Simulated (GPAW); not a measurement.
# BaAg2As2: optical spectrum from first principles

Aim: the dielectric function of BaAg2As2, and the optical constants that follow from it.

Main program and level: GPAW 26.7.0; DFT, PBE, plane-wave PAW (GPAW data sets), scalar-relativistic, RPA, optical limit.

## (1) Set-up

Symmetry: I4/mmm, No. 139, tetragonal system. Conventional cell: a = 4.603 Å, b = 4.603 Å, c = 10.867 Å, α = 90.00°, β = 90.00°, γ = 90.00°. Ba has 10 As at 3.49 to 4.18 Å and 8 Ag at 3.56 Å nearest. Ag has 4 As at 2.72 Å and 4 Ag at 3.25 Å and 4 Ba at 3.56 Å nearest. Nearest to As lie 1 As at 2.52 Å and 4 Ag at 2.72 Å and 5 Ba at 3.49 to 4.18 Å. Farther neighbours are not listed.

## (2) Ground state

The self-consistent density comes first; it also tells whether there is a gap, which decides the occupations and the need for a Drude term.

This step: DFT, PBE, plane-wave PAW (GPAW data sets), scalar-relativistic, ground state (GPAW 26.7.0).

Input file gs.py:

```python
from ase import Atoms
from ase.dft.bandgap import bandgap
from gpaw import GPAW, PW, FermiDirac

atoms = Atoms(['Ba', 'Ag', 'Ag', 'As', 'As'],
              cell=[[-2.301250000000, 2.301250000000, 5.433600000000],
                    [2.301250000000, -2.301250000000, 5.433600000000],
                    [2.301250000000, 2.301250000000, -5.433600000000]],
              scaled_positions=[[0.000000000000, 0.000000000000, 0.000000000000],
                                [0.250000000000, 0.750000000000, 0.500000000000],
                                [0.750000000000, 0.250000000000, 0.500000000000],
                                [0.615800000000, 0.615800000000, 0.000000000000],
                                [0.384200000000, 0.384200000000, 0.000000000000]],
              pbc=[True, True, True])
atoms.calc = GPAW(mode=PW(500), xc='PBE', kpts={'size': (7, 7, 7), 'gamma': True},
                  occupations=FermiDirac(0.05), maxiter=150, txt='gs.txt')
print('energy (eV)', atoms.get_potential_energy())
print('Fermi level (eV)', atoms.calc.get_fermi_level())
print('valence electrons', atoms.calc.get_number_of_electrons())
print('gap (eV)', bandgap(atoms.calc, output=None)[0])
print('direct gap (eV)', bandgap(atoms.calc, direct=True, output=None)[0])
atoms.calc.write('gs.gpw')
```

Started as:

```sh
$ OMP_NUM_THREADS=1 python gs.py
```

Numbers of over 12 decimals in the logs are rounded to 6 here.

The log of the run:

```text
__  _  _
 | _ |_)|_||  |
 |__||  | ||/\| - 26.7.0

Versions:
  Python: 3.12.14
  ASE:    3.29.0
  Numpy:  2.5.5
  Scipy:  1.18.1
  Libxc:  7.0.0

Input parameters:
  mode=PW(ecut=500.0),
  kpts=MonkhorstPack(size=(7, 7, 7), gamma=True),
  maxiter=150,
  occupations=Occupations(name='fermi-dirac', width=0.05, fixmagmom=False),
  xc=XC(name='PBE')

Diagonalizing LCAO Hamiltonian
Converting LCAO to pw mode

       As

       As
        Ag
             Ag

       Ba

Atoms  # Å, Bohr magnetons
|   | symbol |         x |         y |        z |    initial magnetic moments |
| 0 |     Ba |  0.000000 |  0.000000 | 0.000000 | ( 0.0000,  0.0000,  0.0000) |
| 1 |     Ag |  2.301250 |  0.000000 | 2.716800 | ( 0.0000,  0.0000,  0.0000) |
| 2 |     Ag | -0.000000 |  2.301250 | 2.716800 | ( 0.0000,  0.0000,  0.0000) |
| 3 |     As | -0.000000 |  0.000000 | 6.692022 | ( 0.0000,  0.0000,  0.0000) |
| 4 |     As |  0.000000 | -0.000000 | 4.175178 | ( 0.0000,  0.0000,  0.0000) |

Unit cell  # Å
| periodic |         x |         y |         z |  lengths |     angles |
|      yes | -2.301250 |  2.301250 |  5.433600 | 6.333681 | 137.389656 |
|      yes |  2.301250 | -2.301250 |  5.433600 | 6.333681 | 137.389656 |
|      yes |  2.301250 |  2.301250 | -5.433600 | 6.333681 |  61.839066 |

Number of symmetries: 16
Symmetry operations  # r_c * U_cc + t_c -> r_c
|    | kind |            matrix            |
|  0 |  σ   |  1, 1, 1,  0, 0,-1,  0,-1, 0 |
|  1 |  C4  |  1, 1, 1,  0, 0,-1, -1, 0, 0 |
|  2 |  E   |  1, 0, 0,  0, 1, 0,  0, 0, 1 |
|  3 |  σ   |  1, 0, 0,  0, 1, 0, -1,-1,-1 |
|  4 |  σ   |  0, 1, 0,  1, 0, 0,  0, 0, 1 |
|  5 |  C2  |  0, 1, 0,  1, 0, 0, -1,-1,-1 |
|  6 |  C2  |  0, 0, 1, -1,-1,-1,  1, 0, 0 |
|  7 |  S4  |  0, 0, 1, -1,-1,-1,  0, 1, 0 |
|  8 |  C4  |  0, 0,-1,  1, 1, 1,  0,-1, 0 |
|  9 |  σ   |  0, 0,-1,  1, 1, 1, -1, 0, 0 |
| 10 |  σ   |  0,-1, 0, -1, 0, 0,  1, 1, 1 |
| 11 |  C2  |  0,-1, 0, -1, 0, 0,  0, 0,-1 |
| 12 |  C2  | -1, 0, 0,  0,-1, 0,  1, 1, 1 |
| 13 |  i   | -1, 0, 0,  0,-1, 0,  0, 0,-1 |
| 14 |  S4  | -1,-1,-1,  0, 0, 1,  1, 0, 0 |
| 15 |  C2  | -1,-1,-1,  0, 0, 1,  0, 1, 0 |

BZ-sampling:
  Number of BZ points: 343
  Number of IBZ points: 40

  Monkhorst-Pack size: [7, 7, 7]
  Monkhorst-Pack shift: [0, 0, 0]

K-points  # in reciprocal-cell coordinates
|     |                                coordinates |     weight |
|   0 | (  0.00000000,   0.00000000,   0.00000000) | 0.00291545 |
|   1 | (  0.14285714,  -0.14285714,   0.00000000) | 0.01166181 |
|   2 | (  0.14285714,  -0.14285714,   0.14285714) | 0.01166181 |
|   3 | (  0.14285714,   0.00000000,   0.00000000) | 0.02332362 |
|   4 | (  0.14285714,   0.14285714,  -0.14285714) | 0.00583090 |
|   5 | (  0.28571429,  -0.28571429,   0.00000000) | 0.01166181 |
|   6 | (  0.28571429,  -0.28571429,   0.14285714) | 0.02332362 |
|   7 | (  0.28571429,  -0.28571429,   0.28571429) | 0.01166181 |
|   8 | (  0.28571429,  -0.14285714,   0.00000000) | 0.04664723 |
|   9 | (  0.28571429,  -0.14285714,   0.14285714) | 0.02332362 |
| ... |                                            |            |
|  39 | (  0.42857143,   0.42857143,   0.42857143) | 0.02332362 |

Plane wave coefficients: 2967
Cutoff: 500.0 eV

Spin-components: 1 (collinear spins)
Bands:           37
Projectors:      28
Spin-degeneracy: 2
Datatype:        complex128

Parallelization:
  kpt:    1
  domain: 1
  band:   1

Density:
  Valence electrons: 54.0
  Components: 1
  Grid points: [35 35 35]
  Charge: 0.0  # |e|

Potential:
  Grid points: [35 35 35]

species:
  Ba:
    name:    Barium
    id:
    Z:       56.0
    valence: 10
    core:    46
    charge:  0.0  # [|e|]
    compensation charges:
      type: gauss
      rc: 0.37  # [Å]
      lmax: 2
    cutoffs:
      filter: 2.06  # [Å]
      core: 2.33  # [Å]
    projectors
    | kind |    occ | energy [eV] | rcut [Å] |
    |   5s |  2.000 |     -33.644 |    1.164 |
    |   6s |  2.000 |      -3.229 |    1.164 |
    |   5p |  6.000 |     -18.744 |    1.164 |
    |    p |        |       0.000 |    1.164 |
    |    d |        |       0.000 |    1.164 |
    |    d |        |      27.211 |    1.164 |

    Using partial waves for Ba as LCAO basis

  Ag:
    name:    Silver
    id:
    Z:       47.0
    valence: 17
    core:    30
    charge:  0.0  # [|e|]
    compensation charges:
      type: gauss
      rc: 0.40  # [Å]
      lmax: 2
    cutoffs:
      filter: 2.35  # [Å]
      core: 2.19  # [Å]
    projectors
    | kind |    occ | energy [eV] | rcut [Å] |
    |   5s |  1.000 |      -4.401 |    1.286 |
    |   4p |  6.000 |     -58.577 |    1.328 |
    |   5p |  0.000 |      -0.738 |    1.328 |
    |   4d | 10.000 |      -7.446 |    1.180 |
    |    s |        |      22.811 |    1.286 |
    |    d |        |      19.766 |    1.180 |

    Using partial waves for Ag as LCAO basis

  As:
    name:    Arsenic
    id:
    Z:       33.0
    valence: 5
    core:    28
    charge:  0.0  # [|e|]
    compensation charges:
      type: gauss
      rc: 0.33  # [Å]
      lmax: 2
    cutoffs:
      filter: 1.87  # [Å]
      core: 2.96  # [Å]
    projectors
    | kind |    occ | energy [eV] | rcut [Å] |
    |   4s |  2.000 |     -14.487 |    1.058 |
    |   4p |  3.000 |      -5.196 |    1.058 |
    |    s |        |      12.725 |    1.058 |
    |    p |        |      22.016 |    1.058 |
    |    d |        |       0.000 |    1.058 |

    Using partial waves for As as LCAO basis

Reference energy: -633479.442419  # eV

eigensolver:
  PPCG
  Converge bands: occupied
  niter=2

density mixing:
  MSR1-Mixer
  Pratt-step length: 0.05
  Maximum mixing coefficient: 0.75
  Old densities: 10
  SVD Regularization: 0.005
  Good broyden scale: 1.0
  Trust region scale: 1.0
  Backstep threshold: 4.0
  History deletion threshold: 6.0
  Fourier metric: weight=20.0, sigma=0.015

occupation numbers:
  Fermi-Dirac:
    width: 0.0500  # eV

poisson solver:
  ecut: 4000.0  # eV

xc functional:
  name: PBE with 2 nearest neighbor stencil

convergence criteria:
- Maximum [total energy] change in last 3 cyles: 0.0005 eV / valence electron
- Maximum integral of absolute [dens]ity change: 0.0001 electrons / valence electron
- Maximum integral of absolute [eigenst]ate change: 4e-08 eV^2 / valence electron
maximum number of iterations: 150

SCF iterations
|iter     |      energy | eigst |  dens |
|iter:   1||  -20.358395 | -0.08 |       |
|iter:   2||  -20.182981 | -2.11 | -1.26 |
|iter:   3||  -19.927887 | -1.19 | -1.31 |
|iter:   4||  -19.350003 | -2.24 | -1.41 |
|iter:   5||  -19.314515 | -2.87 | -1.85 |
|iter:   6||  -19.311716 | -3.68 | -2.24 |
|iter:   7||  -19.311718c| -5.13 | -2.96 |
|iter:   8||  -19.311752c| -6.14 | -3.49 |
|iter:   9||  -19.311756c| -7.59c| -4.03c|

Converged in 9 steps
SCF loop duration: 111.110 s (12.346 s/step)
Energy contributions relative to reference atoms: (reference = -633479.442419)

Energy contributions:
  Kinetic:          22.535723
  Coulomb:         -20.989606
  Zero:              0.246914
  External:          0.000000
  Xc:              -21.096369
  Entropy:          -0.016836
  Spinorbit:         0.000000
  ----------------------------
  Free energy:     -19.320174
  Extrapolated:    -19.311756

dipole moment: (-29.171814, -29.171814, 3.163329)  # |e|*Ang

Fermi level: 8.299
Eigenvalues  # (at kpt = [0.000, 0.000, 0.000])
| band index |      eig [eV] | occ [0-2] |
|          0 |       -47.678 |     2.000 |
|        ... |               |           |
|         20 |         3.860 |     2.000 |
|         21 |         4.027 |     2.000 |
|         22 |         4.343 |     2.000 |
|         23 |         6.056 |     2.000 |
|         24 |         6.056 |     2.000 |
|         25 |         7.277 |     2.000 |
|         26 |         7.277 |     2.000 |
|         27 |         8.244 |     1.504 |
|         28 |         9.470 |     0.000 |
|         29 |        10.203 |     0.000 |
|         30 |        11.181 |     0.000 |
|         31 |        11.733 |     0.000 |
|         32 |        12.743 |     0.000 |
|         33 |        13.186 |     0.000 |
|         34 |        13.545 |     0.000 |
|         35 |        13.545 |     0.000 |
|         36 |        15.447 |     0.000 |

No gap
No difference between direct/indirect transitions

--- standard output ---
energy (eV) -19.311756
Fermi level (eV) 8.299088
valence electrons 54.0
gap (eV) 0.0
direct gap (eV) 0.0
```

Wall time 2 min (1 thread of Arm Neoverse V2, shared host); peak memory 0.29 GiB.

This step gave:

```
energy       : -19.31 eV
Fermi energy : 8.299 eV
electrons    : 54
```

There are states at the Fermi level within the smearing, so the occupations stay smeared and the carriers get a Drude term.

## (3) Ground state

The cell differs from the one that the last finished run ended in (a 6.334 → 6.204 Å, b 6.334 → 6.204 Å, c 6.334 → 6.204 Å).

gs.py: that of step 2 with these lines changed.

```diff
@@ -5,5 +5,5 @@
 atoms = Atoms(['Ba', 'Ag', 'Ag', 'As', 'As'],
-              cell=[[-2.301250000000, 2.301250000000, 5.433600000000],
-                    [2.301250000000, -2.301250000000, 5.433600000000],
-                    [2.301250000000, 2.301250000000, -5.433600000000]],
+              cell=[[-2.254272532700, 2.254272532700, 5.322679080300],
+                    [2.254272532700, -2.254272532700, 5.322679080300],
+                    [2.254272532700, 2.254272532700, -5.322679080300]],
               scaled_positions=[[0.000000000000, 0.000000000000, 0.000000000000],
```

Started as:

```sh
$ OMP_NUM_THREADS=1 python gs.py
```

The log of the run:

```text
__  _  _
 | _ |_)|_||  |
 |__||  | ||/\| - 26.7.0

Versions:
  Python: 3.12.14
  ASE:    3.29.0
  Numpy:  2.5.5
  Scipy:  1.18.1
  Libxc:  7.0.0

Input parameters:
  mode=PW(ecut=500.0),
  kpts=MonkhorstPack(size=(7, 7, 7), gamma=True),
  maxiter=150,
  occupations=Occupations(name='fermi-dirac', width=0.05, fixmagmom=False),
  xc=XC(name='PBE')

Diagonalizing LCAO Hamiltonian
Converting LCAO to pw mode

       As

       As
         Ag
            Ag

       Ba

Atoms  # Å, Bohr magnetons
|   | symbol |         x |         y |        z |    initial magnetic moments |
| 0 |     Ba |  0.000000 |  0.000000 | 0.000000 | ( 0.0000,  0.0000,  0.0000) |
| 1 |     Ag |  2.254273 |  0.000000 | 2.661340 | ( 0.0000,  0.0000,  0.0000) |
| 2 |     Ag |  0.000000 |  2.254273 | 2.661340 | ( 0.0000,  0.0000,  0.0000) |
| 3 |     As | -0.000000 |  0.000000 | 6.555412 | ( 0.0000,  0.0000,  0.0000) |
| 4 |     As |  0.000000 | -0.000000 | 4.089947 | ( 0.0000,  0.0000,  0.0000) |

Unit cell  # Å
| periodic |         x |         y |         z |  lengths |     angles |
|      yes | -2.254273 |  2.254273 |  5.322679 | 6.204386 | 137.389656 |
|      yes |  2.254273 | -2.254273 |  5.322679 | 6.204386 | 137.389656 |
|      yes |  2.254273 |  2.254273 | -5.322679 | 6.204386 |  61.839066 |

Number of symmetries: 16
Symmetry operations  # r_c * U_cc + t_c -> r_c
|    | kind |            matrix            |
|  0 |  σ   |  1, 1, 1,  0, 0,-1,  0,-1, 0 |
|  1 |  C4  |  1, 1, 1,  0, 0,-1, -1, 0, 0 |
|  2 |  E   |  1, 0, 0,  0, 1, 0,  0, 0, 1 |
|  3 |  σ   |  1, 0, 0,  0, 1, 0, -1,-1,-1 |
|  4 |  σ   |  0, 1, 0,  1, 0, 0,  0, 0, 1 |
|  5 |  C2  |  0, 1, 0,  1, 0, 0, -1,-1,-1 |
|  6 |  C2  |  0, 0, 1, -1,-1,-1,  1, 0, 0 |
|  7 |  S4  |  0, 0, 1, -1,-1,-1,  0, 1, 0 |
|  8 |  C4  |  0, 0,-1,  1, 1, 1,  0,-1, 0 |
|  9 |  σ   |  0, 0,-1,  1, 1, 1, -1, 0, 0 |
| 10 |  σ   |  0,-1, 0, -1, 0, 0,  1, 1, 1 |
| 11 |  C2  |  0,-1, 0, -1, 0, 0,  0, 0,-1 |
| 12 |  C2  | -1, 0, 0,  0,-1, 0,  1, 1, 1 |
| 13 |  i   | -1, 0, 0,  0,-1, 0,  0, 0,-1 |
| 14 |  S4  | -1,-1,-1,  0, 0, 1,  1, 0, 0 |
| 15 |  C2  | -1,-1,-1,  0, 0, 1,  0, 1, 0 |

BZ-sampling:
  Number of BZ points: 343
  Number of IBZ points: 40

  Monkhorst-Pack size: [7, 7, 7]
  Monkhorst-Pack shift: [0, 0, 0]

K-points  # in reciprocal-cell coordinates
|     |                                coordinates |     weight |
|   0 | (  0.00000000,   0.00000000,   0.00000000) | 0.00291545 |
|   1 | (  0.14285714,  -0.14285714,   0.00000000) | 0.01166181 |
|   2 | (  0.14285714,  -0.14285714,   0.14285714) | 0.01166181 |
|   3 | (  0.14285714,   0.00000000,   0.00000000) | 0.02332362 |
|   4 | (  0.14285714,   0.14285714,  -0.14285714) | 0.00583090 |
|   5 | (  0.28571429,  -0.28571429,   0.00000000) | 0.01166181 |
|   6 | (  0.28571429,  -0.28571429,   0.14285714) | 0.02332362 |
|   7 | (  0.28571429,  -0.28571429,   0.28571429) | 0.01166181 |
|   8 | (  0.28571429,  -0.14285714,   0.00000000) | 0.04664723 |
|   9 | (  0.28571429,  -0.14285714,   0.14285714) | 0.02332362 |
| ... |                                            |            |
|  39 | (  0.42857143,   0.42857143,   0.42857143) | 0.02332362 |

Plane wave coefficients: 2762
Cutoff: 500.0 eV

Spin-components: 1 (collinear spins)
Bands:           37
Projectors:      28
Spin-degeneracy: 2
Datatype:        complex128

Parallelization:
  kpt:    1
  domain: 1
  band:   1

Density:
  Valence electrons: 54.0
  Components: 1
  Grid points: [32 32 32]
  Charge: 0.0  # |e|

Potential:
  Grid points: [32 32 32]

species:
  Ba:
    name:    Barium
    id:
    Z:       56.0
    valence: 10
    core:    46
    charge:  0.0  # [|e|]
    compensation charges:
      type: gauss
      rc: 0.37  # [Å]
      lmax: 2
    cutoffs:
      filter: 2.06  # [Å]
      core: 2.33  # [Å]
    projectors
    | kind |    occ | energy [eV] | rcut [Å] |
    |   5s |  2.000 |     -33.644 |    1.164 |
    |   6s |  2.000 |      -3.229 |    1.164 |
    |   5p |  6.000 |     -18.744 |    1.164 |
    |    p |        |       0.000 |    1.164 |
    |    d |        |       0.000 |    1.164 |
    |    d |        |      27.211 |    1.164 |

    Using partial waves for Ba as LCAO basis

  Ag:
    name:    Silver
    id:
    Z:       47.0
    valence: 17
    core:    30
    charge:  0.0  # [|e|]
    compensation charges:
      type: gauss
      rc: 0.40  # [Å]
      lmax: 2
    cutoffs:
      filter: 2.35  # [Å]
      core: 2.19  # [Å]
    projectors
    | kind |    occ | energy [eV] | rcut [Å] |
    |   5s |  1.000 |      -4.401 |    1.286 |
    |   4p |  6.000 |     -58.577 |    1.328 |
    |   5p |  0.000 |      -0.738 |    1.328 |
    |   4d | 10.000 |      -7.446 |    1.180 |
    |    s |        |      22.811 |    1.286 |
    |    d |        |      19.766 |    1.180 |

    Using partial waves for Ag as LCAO basis

  As:
    name:    Arsenic
    id:
    Z:       33.0
    valence: 5
    core:    28
    charge:  0.0  # [|e|]
    compensation charges:
      type: gauss
      rc: 0.33  # [Å]
      lmax: 2
    cutoffs:
      filter: 1.87  # [Å]
      core: 2.96  # [Å]
    projectors
    | kind |    occ | energy [eV] | rcut [Å] |
    |   4s |  2.000 |     -14.487 |    1.058 |
    |   4p |  3.000 |      -5.196 |    1.058 |
    |    s |        |      12.725 |    1.058 |
    |    p |        |      22.016 |    1.058 |
    |    d |        |       0.000 |    1.058 |

    Using partial waves for As as LCAO basis

Reference energy: -633479.442419  # eV

eigensolver:
  PPCG
  Converge bands: occupied
  niter=2

density mixing:
  MSR1-Mixer
  Pratt-step length: 0.05
  Maximum mixing coefficient: 0.75
  Old densities: 10
  SVD Regularization: 0.005
  Good broyden scale: 1.0
  Trust region scale: 1.0
  Backstep threshold: 4.0
  History deletion threshold: 6.0
  Fourier metric: weight=20.0, sigma=0.015

occupation numbers:
  Fermi-Dirac:
    width: 0.0500  # eV

poisson solver:
  ecut: 4000.0  # eV

xc functional:
  name: PBE with 2 nearest neighbor stencil

convergence criteria:
- Maximum [total energy] change in last 3 cyles: 0.0005 eV / valence electron
- Maximum integral of absolute [dens]ity change: 0.0001 electrons / valence electron
- Maximum integral of absolute [eigenst]ate change: 4e-08 eV^2 / valence electron
maximum number of iterations: 150

SCF iterations
|iter     |      energy | eigst |  dens |
|iter:   1||  -20.283090 | +0.01 |       |
|iter:   2||  -20.090460 | -2.06 | -1.25 |
|iter:   3||  -19.789031 | -1.14 | -1.29 |
|iter:   4||  -19.126482 | -2.18 | -1.39 |
|iter:   5||  -19.089714 | -2.88 | -1.86 |
|iter:   6||  -19.086771 | -3.71 | -2.23 |
|iter:   7||  -19.086794c| -5.18 | -2.98 |
|iter:   8||  -19.086818c| -6.31 | -3.53 |
|iter:   9||  -19.086822c| -7.60c| -4.06c|

Converged in 9 steps
SCF loop duration: 67.026 s (7.447 s/step)
Energy contributions relative to reference atoms: (reference = -633479.442419)

Energy contributions:
  Kinetic:          35.469513
  Coulomb:         -31.218942
  Zero:              0.249130
  External:          0.000000
  Xc:              -23.578702
  Entropy:          -0.015640
  Spinorbit:         0.000000
  ----------------------------
  Free energy:     -19.094642
  Extrapolated:    -19.086822

dipole moment: (-28.569827, -28.569827, 3.081529)  # |e|*Ang

Fermi level: 9.084
Eigenvalues  # (at kpt = [0.000, 0.000, 0.000])
| band index |      eig [eV] | occ [0-2] |
|          0 |       -47.121 |     2.000 |
|        ... |               |           |
|         20 |         4.448 |     2.000 |
|         21 |         4.613 |     2.000 |
|         22 |         4.988 |     2.000 |
|         23 |         6.633 |     2.000 |
|         24 |         6.633 |     2.000 |
|         25 |         8.030 |     2.000 |
|         26 |         8.030 |     2.000 |
|         27 |         8.831 |     1.987 |
|         28 |        10.525 |     0.000 |
|         29 |        11.076 |     0.000 |
|         30 |        12.154 |     0.000 |
|         31 |        12.603 |     0.000 |
|         32 |        14.242 |     0.000 |
|         33 |        14.378 |     0.000 |
|         34 |        14.606 |     0.000 |
|         35 |        14.606 |     0.000 |
|         36 |        16.451 |     0.000 |

No gap
No difference between direct/indirect transitions

--- standard output ---
energy (eV) -19.086822
Fermi level (eV) 9.083605
valence electrons 54.0
gap (eV) 0.0
direct gap (eV) 0.0
```

It took 72 s on 1 thread; peak memory 0.27 GiB.

This step gave:

| Quantity | Value |
| --- | --- |
| energy | -19.09 eV |
| Fermi energy | 9.084 eV |

There are states at the Fermi level within the smearing, so the occupations stay smeared and the carriers get a Drude term.

(Part 1 of 2 ends here.)

[Machine, clock and banner lines and Python warnings are left out of the logs.]

[Logs are printed without paths, hosts, clocks, repeated set-up lines and the standing remarks that a program may print on its own settings, such as how far it seeks lower states.]

[Hosts, paths, dates, database ids (printed as entryN), source tags and the programs' standing remarks are cut or masked in the printed files.]
